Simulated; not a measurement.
# Simulated STM of Rh(110)-(2x1)-S added row, part 2 of 4

Wanted: filled- and empty-state images of Rh(110)-(2x1)-S added row.

Plane-wave DFT, PBE-D3(BJ), built-in PAW (the session's first sound run).

So far, work function, upper face (eV): step 2 (relaxing the slab) 5.03.

### 3. Band densities for the images

This step: plane-wave DFT, PBE-D3(BJ), built-in PAW; Tersoff-Hamann images.

In the Tersoff-Hamann model the current follows the density of the states between the Fermi level and the bias, at the tip's place. That density is a faint tail, so the mesh is dense, empty bands are added and converged tightly, and narrow windows give the spectrum.

input.yaml reads:

```yaml
crystal:
  lattice:
    - [3.8, 0.0, 0.0]
    - [0.0, 5.374011537, 0.0]
    - [0.0, 0.0, 23.274011537]
  atoms:
    - { symbol: Rh, position: [0.0, 0.0, 0.3652142213] }
    - { symbol: Rh, position: [0.0, 0.5, 0.3652142213] }
    - { symbol: Rh, position: [0.5, 0.25, 0.4229396754] }
    - { symbol: Rh, position: [0.5, 0.75, 0.4229396754] }
    - { symbol: Rh, position: [0.0, 0.0, 0.4777660502] }
    - { symbol: Rh, position: [0.0, 0.5, 0.4790666694] }
    - { symbol: Rh, position: [0.5, 0.2576100765, 0.5377290454] }
    - { symbol: Rh, position: [0.5, 0.7423899235, 0.5377290454] }
    - { symbol: Rh, position: [0.0, 0.0, 0.5890637072] }
    - { symbol: S, position: [0.5, 0.0, 0.6321088962] }
kpoints:
  mp_grid: { grid: [16, 12, 1] }
hamiltonian:
  xc: pbe
  dispersion: d3bj
scf:
  occupations: { method: fermi_dirac, width: 0.05 }
  convergence: { dr2_threshold: 1.0e-09 }
  n_extra_bands: 22
efield:
  axis: 3
  dipole_correction: true
  ramp_position: 0.97
  ramp_width: 0.06
output:
  band_densities:
    - { e_range: [-0.05, 0] }
    - { e_range: [-0.4, 0] }
    - { e_range: [-1.2, 0] }
    - { e_range: [0, 0.05] }
    - { e_range: [0, 0.4] }
    - { e_range: [0, 1.2] }
    - { e_range: [-2.0, -1.8] }
    - { e_range: [-1.8, -1.6] }
    - { e_range: [-1.6, -1.4] }
    - { e_range: [-1.4, -1.2] }
    - { e_range: [-1.2, -1.0] }
    - { e_range: [-1.0, -0.8] }
    - { e_range: [-0.8, -0.6] }
    - { e_range: [-0.6, -0.4] }
    - { e_range: [-0.4, -0.2] }
    - { e_range: [-0.2, 0.0] }
    - { e_range: [0.0, 0.2] }
    - { e_range: [0.2, 0.4] }
    - { e_range: [0.4, 0.6] }
    - { e_range: [0.6, 0.8] }
    - { e_range: [0.8, 1.0] }
    - { e_range: [1.0, 1.2] }
    - { e_range: [1.2, 1.4] }
    - { e_range: [1.4, 1.6] }
    - { e_range: [1.6, 1.8] }
    - { e_range: [1.8, 2.0] }
  band_residual_tolerance: 0.0001
  dos: { projected: true, e_range: [-5, 4] }
  write_potential: true
  write_density: true
  volumetric_format: npy
```

Run with:

```
> dft run input.yaml --threads 4 --pin off --max-ram 6144MiB --backend cpu --events-out ev --progress --plain --runs-dir out
```

Numbers of over 12 decimals in the logs are rounded to 6 here.

The log of the run:

```text
[...]
Crystal: 10 atoms, lattice volume = 475.284 Å³
Basis set: ecut = 420 eV, 9229 PW (Γ)
Bands: 102, of which v1, the nominal top of the filled ones, is band 80 counted from 1 (79 counted from 0)
Symmetry: 4 space group operations
[...]
k-points: 63 of 192
[...]
SCF iter   1: F=—  HF=-58527.676948 eV  |F-HF|=—  |Δ(HF+E_count)|=         —  Δρ=7.92e-3  dr2=7.73e-1  ethr=1.77e-3  p=-0.041 e·Å  D=-1.55e-2 V/Å  ΔV_dip=0.36 eV  dr2_dipole=5.61e-2  V_vac-E_F(+/−)=4.73/4.37 eV  ⟨swp⟩=7.9  Hψ=28989  notcnv=0  defer=270
[...]
SCF iter  11: F=-58527.651447 eV  HF=-58527.651447 eV  |F-HF|=1.06e-9  |Δ(HF+E_count)|=   3.61e-9  Δρ=2.64e-7  dr2=5.96e-10  ethr=1.00e-12  p=-0.054 e·Å  D=-2.04e-2 V/Å  ΔV_dip=0.47 eV  dr2_dipole=3.62e-11  V_vac-E_F(+/−)=5.03/4.56 eV  ⟨swp⟩=19.8  Hψ=30053  notcnv=0
SCF 1 converged in 11 iterations: F = -58527.651447 eV  dr2 = 5.96e-10
[...]
SCF converged after 11 iterations
Free energy (F): -58527.651447 eV
[...]
Internal energy: -58527.513931 eV  (E = F + TS)
E sigma→0 (E₀):  -58527.582689 eV
Entropy (-TS):   -0.137516 eV (-13.752 meV/atom)
Fermi energy:    2.717354 eV
Dipole field:    D = -0.020375 V/Å  (p = -0.053515 e·Å, saw-weighted, corrected)
Work function:   Φ+ = 5.0348 eV   Φ− = 4.5606 eV
[...]
--- Band table (eV; the first three rows and the last of 63) ---
  k-point 0: bands = [... 76 lower, 2.8072, 2.8172, 2.9080, 2.9124, 3.1426, 3.2129, 3.4447, 3.4881, ... 18 higher]
  k-point 1: bands = [... 76 lower, 2.6989, 2.8209, 2.9328, 2.9838, 3.0897, 3.2125, 3.3738, 3.4403, ... 18 higher]
  k-point 2: bands = [... 76 lower, 2.5645, 2.7457, 2.9157, 2.9863, 3.1078, 3.1520, 3.2573, 3.3419, ... 18 higher]
  k-point 62: bands = [... 76 lower, 1.9318, 2.0259, 2.2313, 2.4681, 2.4899, 2.5945, 2.8484, 2.8719, ... 18 higher]
--- Band densities, each state counted as filled ---
  window                                       electrons  max residual (eV)  cut levels
  e_range: [-0.05, 0]                           0.979167             4.1e-6           0
  e_range: [-0.4, 0]                            6.729167             4.1e-6           0
  e_range: [-1.2, 0]                           18.541667             4.1e-6           0
  e_range: [0, 0.05]                            0.843750             7.0e-6           0
  e_range: [0, 0.4]                             6.125000             1.5e-5           0
  e_range: [0, 1.2]                            14.583333             4.9e-5           0
  e_range: [-2, -1.8]                           2.343750             2.5e-6           0
  e_range: [-1.8, -1.6]                         2.708333             2.9e-6           0
  e_range: [-1.6, -1.4]                         3.177083             2.8e-6           0
  e_range: [-1.4, -1.2]                         3.437500             2.7e-6           0
  e_range: [-1.2, -1]                           3.062500             2.8e-6           0
  e_range: [-1, -0.8]                           3.229167             2.9e-6           0
  e_range: [-0.8, -0.6]                         2.770833             2.9e-6           0
  e_range: [-0.6, -0.4]                         2.750000             2.9e-6           0
  e_range: [-0.4, -0.2]                         3.260417             2.9e-6           0
  e_range: [-0.2, 0]                            3.468750             4.1e-6           0
  e_range: [0, 0.2]                             3.354167             1.5e-5           0
  e_range: [0.2, 0.4]                           2.770833             1.5e-5           0
  e_range: [0.4, 0.6]                           3.395833             4.3e-5           0
  e_range: [0.6, 0.8]                           2.885417             4.9e-5           0
  e_range: [0.8, 1]                             1.666667             4.8e-5           0
  e_range: [1, 1.2]                             0.510417             4.9e-5           0
  e_range: [1.2, 1.4]                           0.593750             3.7e-5           0
  e_range: [1.4, 1.6]                           0.812500             4.2e-5           0
  e_range: [1.6, 1.8]                           0.354167             3.0e-5           0
  e_range: [1.8, 2]                             0.458333             2.9e-5           0
```

It took 2.4 min on 4 threads of Intel Xeon Platinum 8488C (Sapphire Rapids), shared host; peak memory 3.4 GiB; 9.2 min of CPU time.

The column dr2 measures how far the density is from self-consistency, as an energy; F and HF (Harris–Foulkes) agree once it is small.

This step gave:

| Item | Value |
| --- | --- |
| energy at zero smearing | -58527.5827 eV |
| work function, upper face | 5.035 eV |
| work function, lower face | 4.561 eV |
| dipole along the normal | -0.05352 e·Å |
| decay constant at -0.05 V | 1.388 Å⁻¹ |
| decay constant at -0.4 V | 1.364 Å⁻¹ |
| decay constant at -1.2 V | 1.376 Å⁻¹ |
| decay constant at +0.05 V | 1.360 Å⁻¹ |
| decay constant at +0.4 V | 1.361 Å⁻¹ |
| decay constant at +1.2 V | 1.204 Å⁻¹ |
| step between the vacuum levels | 0.4742 eV |

Tip height over the top atom over a1 and a2. Constant current at the density 1.472e-08 e/Å^3, sample bias +0.05 V.

Values in Å, 12 rows by 16 columns, each cell a mean:
```
4.40 4.42 4.47 4.54 4.59 4.64 4.68 4.70 4.70 4.69 4.66 4.62 4.57 4.51 4.45 4.41
4.38 4.40 4.45 4.51 4.57 4.61 4.65 4.67 4.67 4.66 4.64 4.60 4.55 4.48 4.43 4.39
4.34 4.36 4.40 4.46 4.52 4.56 4.59 4.61 4.62 4.61 4.58 4.54 4.50 4.44 4.39 4.35
4.29 4.31 4.35 4.41 4.46 4.51 4.54 4.56 4.56 4.55 4.53 4.49 4.44 4.38 4.34 4.30
4.23 4.25 4.29 4.35 4.40 4.44 4.47 4.49 4.50 4.49 4.46 4.43 4.38 4.32 4.28 4.24
4.21 4.23 4.27 4.32 4.37 4.41 4.45 4.47 4.47 4.46 4.44 4.40 4.35 4.30 4.25 4.21
4.22 4.24 4.28 4.34 4.39 4.43 4.47 4.48 4.49 4.48 4.45 4.42 4.37 4.31 4.27 4.23
4.27 4.29 4.33 4.38 4.43 4.48 4.51 4.53 4.53 4.52 4.50 4.46 4.41 4.36 4.31 4.28
4.33 4.35 4.39 4.45 4.50 4.55 4.58 4.60 4.60 4.59 4.57 4.53 4.48 4.42 4.37 4.34
4.36 4.39 4.43 4.50 4.55 4.59 4.63 4.65 4.65 4.64 4.62 4.58 4.53 4.47 4.41 4.38
4.39 4.42 4.47 4.53 4.59 4.63 4.67 4.69 4.69 4.68 4.66 4.62 4.57 4.50 4.45 4.40
4.40 4.43 4.48 4.54 4.60 4.65 4.68 4.70 4.71 4.70 4.67 4.63 4.58 4.51 4.46 4.41
```
Columns: a1 from 0 to 0.963; rows upwards: a2 from 0 to 0.944.

Tip height over the top atom over a1 and a2. Constant current at the density 7.537e-06 e/Å^3, sample bias +0.4 V.

Values in Å, 12 rows by 16 columns, each cell a mean:
```
2.80 2.85 2.94 3.05 3.14 3.22 3.27 3.30 3.31 3.29 3.25 3.19 3.11 3.00 2.90 2.82
2.79 2.84 2.92 3.03 3.11 3.18 3.24 3.26 3.27 3.26 3.22 3.16 3.08 2.98 2.88 2.81
2.72 2.77 2.84 2.94 3.03 3.09 3.15 3.17 3.18 3.16 3.13 3.07 3.00 2.90 2.81 2.74
2.62 2.66 2.73 2.83 2.91 2.97 3.03 3.05 3.06 3.04 3.01 2.95 2.88 2.78 2.70 2.64
2.43 2.47 2.54 2.63 2.71 2.78 2.83 2.86 2.87 2.85 2.81 2.76 2.68 2.59 2.51 2.45
2.32 2.35 2.42 2.51 2.60 2.67 2.72 2.75 2.75 2.74 2.70 2.64 2.57 2.47 2.39 2.33
2.39 2.43 2.50 2.59 2.67 2.74 2.79 2.82 2.83 2.81 2.77 2.72 2.64 2.55 2.47 2.41
2.55 2.59 2.66 2.75 2.83 2.90 2.95 2.98 2.99 2.97 2.93 2.88 2.80 2.71 2.63 2.56
2.70 2.74 2.82 2.92 3.00 3.07 3.12 3.15 3.15 3.14 3.10 3.04 2.97 2.88 2.79 2.72
2.77 2.82 2.90 3.00 3.09 3.16 3.21 3.23 3.24 3.23 3.19 3.13 3.05 2.96 2.86 2.79
2.80 2.85 2.94 3.05 3.14 3.21 3.26 3.29 3.30 3.28 3.24 3.19 3.10 3.00 2.90 2.82
2.80 2.85 2.95 3.06 3.15 3.23 3.28 3.31 3.31 3.30 3.26 3.20 3.12 3.01 2.91 2.83
```
Columns: a1 from 0 to 0.963; rows upwards: a2 from 0 to 0.944.

Tip height over the top atom over a1 and a2. Constant current at the density 1.320e-06 e/Å^3, sample bias +1.2 V.

Ten even steps from '_' (4.07 Å) to '@' (4.74 Å):
```
******######%%%%%%@@@@@@@@@@@@@@@@@@@@%%%%%%######****
********######%%%%%%@@@@@@@@@@@@@@@@%%%%%%######******
++++++******####%%%%%%%%%%@@@@%%%%%%%%%%####******++++
====++++++******######%%%%%%%%%%%%######******++++++==
----======++++++******############******++++++======--
::::::----======++++++************++++++======----::::
........::::----========++++++++========----::::......
______......::::------============------::::......____
________....::::::--------------------::::::....______
______......::::------============------::::......____
........::::----========++++++++========----::::......
::::::----======++++++************++++++======----::::
----======++++++******############******++++++======--
====++++++******######%%%%%%%%%%%%######******++++++==
++++++******####%%%%%%%%%%@@@@%%%%%%%%%%####******++++
********######%%%%%%@@@@@@@@@@@@@@@@%%%%%%######******
******######%%%%%%@@@@@@@@@@@@@@@@@@@@%%%%%%######****
****######%%%%%%@@@@@@@@@@@@@@@@@@@@@@@@%%%%%%######**
```
Columns: a1 from 0 to 0.963; rows upwards: a2 from 0 to 0.944.

Tip height over the top atom over a1 and a2. Constant current at the density 1.062e-05 e/Å^3, sample bias -0.4 V.

Ten even steps from '0' (1.93 Å) to '9' (3.42 Å):
```
666778889999999999998887766
666677888999999999988877666
556667788888999988888776665
555566677788888888777666555
444455566677777777666555444
333334455556666665555443333
111222333444444444433322211
000011122223333332222111000
000000111122222222111100000
000011122223333332222111000
111222333444444444433322211
333334455556666665555443333
444455566677777777666555444
555566677788888888777666555
556667788888999988888776665
666677888999999999988877666
666778889999999999998887766
667778889999999999998887776
```
Columns: a1 from 0 to 0.963; rows upwards: a2 from 0 to 0.944.

Density over a1 and a2. Constant height 4.5 Å over the top atom, sample bias -0.4 V.

Values in units of 1e-7 e/Å³, 12 rows by 16 columns, each cell a mean:
```
1.8 1.9 2.2 2.6 3.0 3.3 3.7 3.9 3.9 3.8 3.6 3.2 2.8 2.4 2.1 1.9
1.6 1.7 1.9 2.2 2.5 2.8 3.1 3.3 3.3 3.2 3.0 2.7 2.4 2.0 1.8 1.6
1.2 1.2 1.4 1.6 1.8 2.0 2.2 2.3 2.3 2.3 2.1 1.9 1.7 1.5 1.3 1.2
0.8 0.9 1.0 1.1 1.2 1.4 1.5 1.6 1.6 1.6 1.5 1.3 1.2 1.0 0.9 0.8
0.5 0.6 0.6 0.7 0.8 0.8 0.9 1.0 1.0 0.9 0.9 0.8 0.7 0.6 0.6 0.5
0.4 0.5 0.5 0.5 0.6 0.7 0.7 0.8 0.8 0.7 0.7 0.6 0.6 0.5 0.5 0.4
0.5 0.5 0.6 0.6 0.7 0.8 0.8 0.9 0.9 0.9 0.8 0.8 0.7 0.6 0.5 0.5
0.7 0.7 0.8 0.9 1.0 1.1 1.2 1.3 1.3 1.3 1.2 1.1 1.0 0.9 0.8 0.7
1.1 1.1 1.3 1.4 1.6 1.8 2.0 2.1 2.1 2.1 1.9 1.8 1.6 1.4 1.2 1.1
1.4 1.5 1.7 1.9 2.2 2.5 2.8 2.9 3.0 2.9 2.7 2.4 2.1 1.8 1.6 1.5
1.8 1.9 2.1 2.5 2.9 3.2 3.6 3.8 3.8 3.7 3.4 3.1 2.7 2.3 2.0 1.8
1.9 2.0 2.3 2.7 3.1 3.5 3.9 4.1 4.2 4.0 3.7 3.4 2.9 2.5 2.2 2.0
```
Columns: a1 from 0 to 0.963; rows upwards: a2 from 0 to 0.944.

Local density of states 4 A over the top atom against energy, zero at the Fermi level; values in e/(Å³ eV):

| energy (eV) | mean over the cell | over S (atom 10) | over Rh (atom 9) |
| --- | --- | --- | --- |
| -1.90 | 6.1e-7 | 1.3e-6 | 4.9e-7 |
| -1.70 | 9.1e-7 | 2.3e-6 | 7.5e-7 |
| -1.50 | 5.7e-7 | 1.5e-6 | 4.8e-7 |
| -1.30 | 1.0e-6 | 2.9e-6 | 8.3e-7 |
| -1.10 | 7.8e-7 | 2.0e-6 | 7.2e-7 |
| -0.90 | 1.0e-6 | 2.6e-6 | 1.0e-6 |
| -0.70 | 1.4e-6 | 3.3e-6 | 1.7e-6 |
| -0.50 | 2.3e-6 | 5.7e-6 | 3.3e-6 |
| -0.30 | 2.1e-6 | 5.7e-6 | 2.3e-6 |
| -0.10 | 1.3e-6 | 3.5e-6 | 1.2e-6 |
| -0.03 | 1.6e-6 | 4.0e-6 | 1.7e-6 |
| 0.03 | 1.1e-6 | 2.3e-6 | 8.4e-7 |
| 0.10 | 1.1e-6 | 2.5e-6 | 7.4e-7 |
| 0.30 | 1.3e-6 | 2.4e-6 | 6.8e-7 |
| 0.50 | 3.2e-6 | 6.1e-6 | 2.4e-6 |
| 0.70 | 5.1e-6 | 1.1e-5 | 3.9e-6 |
| 0.90 | 9.5e-6 | 2.1e-5 | 1.1e-5 |
| 1.10 | 1.4e-6 | 2.5e-6 | 2.2e-6 |
| 1.30 | 2.8e-6 | 5.8e-6 | 4.3e-6 |
| 1.50 | 1.3e-5 | 2.9e-5 | 1.8e-5 |
| 1.70 | 7.7e-7 | 1.4e-6 | 1.1e-6 |
| 1.90 | 2.7e-6 | 5.0e-6 | 4.7e-6 |

States from 0 to 0.05 eV. Table of planar mean of the window's density by height over the top atom:

| height over the top atom (Å) | planar mean of the window's density (e/Å³) |
| --- | --- |
| 1.50 | 5.7e-5 |
| 1.75 | 2.8e-5 |
| 2.00 | 1.4e-5 |
| 2.25 | 7.1e-6 |
| 2.50 | 3.6e-6 |
| 2.75 | 1.8e-6 |
| 3.00 | 8.9e-7 |
| 3.25 | 4.4e-7 |
| 3.50 | 2.2e-7 |
| 3.75 | 1.1e-7 |
| 4.00 | 5.7e-8 |
| 4.25 | 2.9e-8 |
| 4.50 | 1.5e-8 |
| 4.75 | 7.5e-9 |
| 5.00 | 3.9e-9 |
| 5.25 | 2.0e-9 |
| 5.50 | 1.0e-9 |
| 5.75 | 5.4e-10 |
| 6.00 | 2.8e-10 |
| 6.25 | 1.5e-10 |
| 6.50 | 7.6e-11 |
| 6.75 | 3.9e-11 |
| 7.00 | 2.0e-11 |

Projected DOS per atom over height of the atomic layer and energy from the Fermi level. Layers: Rh2 Rh2 Rh2 Rh2 Rh S from below.

Ten even steps from '_' (0.09 states/eV) to '@' (2.51 states/eV), each cell a mean:
```
____________
____________
__..________
__________..
________....
____________
________....
::::------::
######++----
@@******--..
@@++==##--..
%%====**++..
##++++**##..
@@==++**##..
##--==++##..
@@%%**%%##..
##****##==..
****++**==..
++**--==--..
--++====::..
--**%%++====
::**##--====
```
Columns: height of the atomic layer (Å) from 8.5 to 14.7 (not evenly spaced); rows upwards: energy from the Fermi level (eV) from -4.97 to 3.92.

Band density in the cb plane at fractional x = 0.500, with atoms of Rh and S within 0.2 Å of it.

Ten steps, logarithmic in the rise over the least value, from '0' (0.000 Å⁻³) to '9' (0.075 Å⁻³), each cell a mean:
```
00011112344321023322112234310000000000000000
00001123577752145565312233210000000000000000
00000124689973268877421111100000000000000000
00000135899973268998531100000000000000000000
00000125788852247777521000000000000000000000
00000113455531124544310000000000000000000000
00000111122210011221100000000000000000000000
00000112344321013333210000000000000000000000
00000124677742146666421000000000000000000000
00000135899863258898531000000000000000000000
00000125799973269987521111000000000000000000
00001123688973257676321222100000000000000000
00011112455541124443212233210000000000000000
00011111222210012211122124310000000000000000
```
Columns run along c (16.0 Å, from fractional 0.27 to 0.95 of the cell), rows up along b (5.4 Å). Atoms in or near the plane, at fractional coordinates: Rh at (0.42, 0.25), Rh at (0.42, 0.75), Rh at (0.54, 0.26), Rh at (0.54, 0.74), S at (0.63, 0.00).

Band density in the cb plane at fractional x = 0.500, with atoms of Rh and S within 0.2 Å of it.

Values in Å⁻³, 8 rows by 16 columns, each cell a mean:
```
0.00 0.01 0.01 0.06 0.04 0.02 0.07 0.02 0.02 0.02 0.00 0.00 0.00 0.00 0.00 0.00
0.00 0.00 0.03 0.27 0.21 0.08 0.36 0.07 0.01 0.01 0.00 0.00 0.00 0.00 0.00 0.00
0.00 0.00 0.03 0.26 0.09 0.06 0.30 0.08 0.00 0.00 0.00 0.00 0.00 0.00 0.00 0.00
0.00 0.00 0.01 0.03 0.01 0.01 0.03 0.01 0.00 0.00 0.00 0.00 0.00 0.00 0.00 0.00
0.00 0.00 0.01 0.06 0.03 0.02 0.08 0.02 0.00 0.00 0.00 0.00 0.00 0.00 0.00 0.00
0.00 0.00 0.03 0.33 0.14 0.07 0.38 0.09 0.00 0.00 0.00 0.00 0.00 0.00 0.00 0.00
0.00 0.00 0.02 0.19 0.16 0.06 0.26 0.05 0.01 0.01 0.00 0.00 0.00 0.00 0.00 0.00
0.00 0.01 0.01 0.03 0.02 0.01 0.03 0.01 0.02 0.03 0.00 0.00 0.00 0.00 0.00 0.00
```
Columns run along c (16.0 Å, from fractional 0.27 to 0.95 of the cell), rows up along b (5.4 Å). Atoms in or near the plane, at fractional coordinates: Rh at (0.42, 0.25), Rh at (0.42, 0.75), Rh at (0.54, 0.26), Rh at (0.54, 0.74), S at (0.63, 0.00).

Band density in the cb plane at fractional x = 0.500, with atoms of Rh and S within 0.2 Å of it.

Ten steps, logarithmic in the rise over the least value, from '0' (0.0 Å⁻³) to '9' (1.2 Å⁻³), each cell a mean:
```
00011112234421123443223344320000000000000000
00011123577752146676433333210000000000000000
00001124789973268998532222100000000000000000
00001135799873269998532110000000000000000000
00001124688763258987531100000000000000000000
00011122455532246655421000000000000000000000
00011111223221113333210000000000000000000000
00011112234321124444321000000000000000000000
00001123577652257876421000000000000000000000
00001124788863269998532100000000000000000000
00001135789973269998532211100000000000000000
00011124688863257797533333210000000000000000
00011122456541134565323344310000000000000000
00011111223321012332123135420000000000000000
```
Columns run along c (16.0 Å, from fractional 0.27 to 0.95 of the cell), rows up along b (5.4 Å). Atoms in or near the plane, at fractional coordinates: Rh at (0.42, 0.25), Rh at (0.42, 0.75), Rh at (0.54, 0.26), Rh at (0.54, 0.74), S at (0.63, 0.00).

By hand: a state at energy E under a flat barrier decays with κ = 0.512 √(barrier in eV) Å⁻¹. For the window at +0.05 V the mean barrier is 5.03 − (+0.03) = 5.01 eV, so κ = 1.15 Å⁻¹ for states at the zone centre; the fit gives 1.36 Å⁻¹. It is larger, as for states with momentum along the surface, which decay faster.

Over the biases and setpoints the corrugation runs from 0.51 to 1.5 Å.

(Continued in part 3 of 4.)

[Logs are printed without paths, hosts, clocks, repeated set-up lines and the standing remarks that a program may print on its own settings, such as how far it seeks lower states.]

[Hosts, paths, dates, database ids (printed as entryN), source tags and the programs' standing remarks are cut or masked in the printed files.]
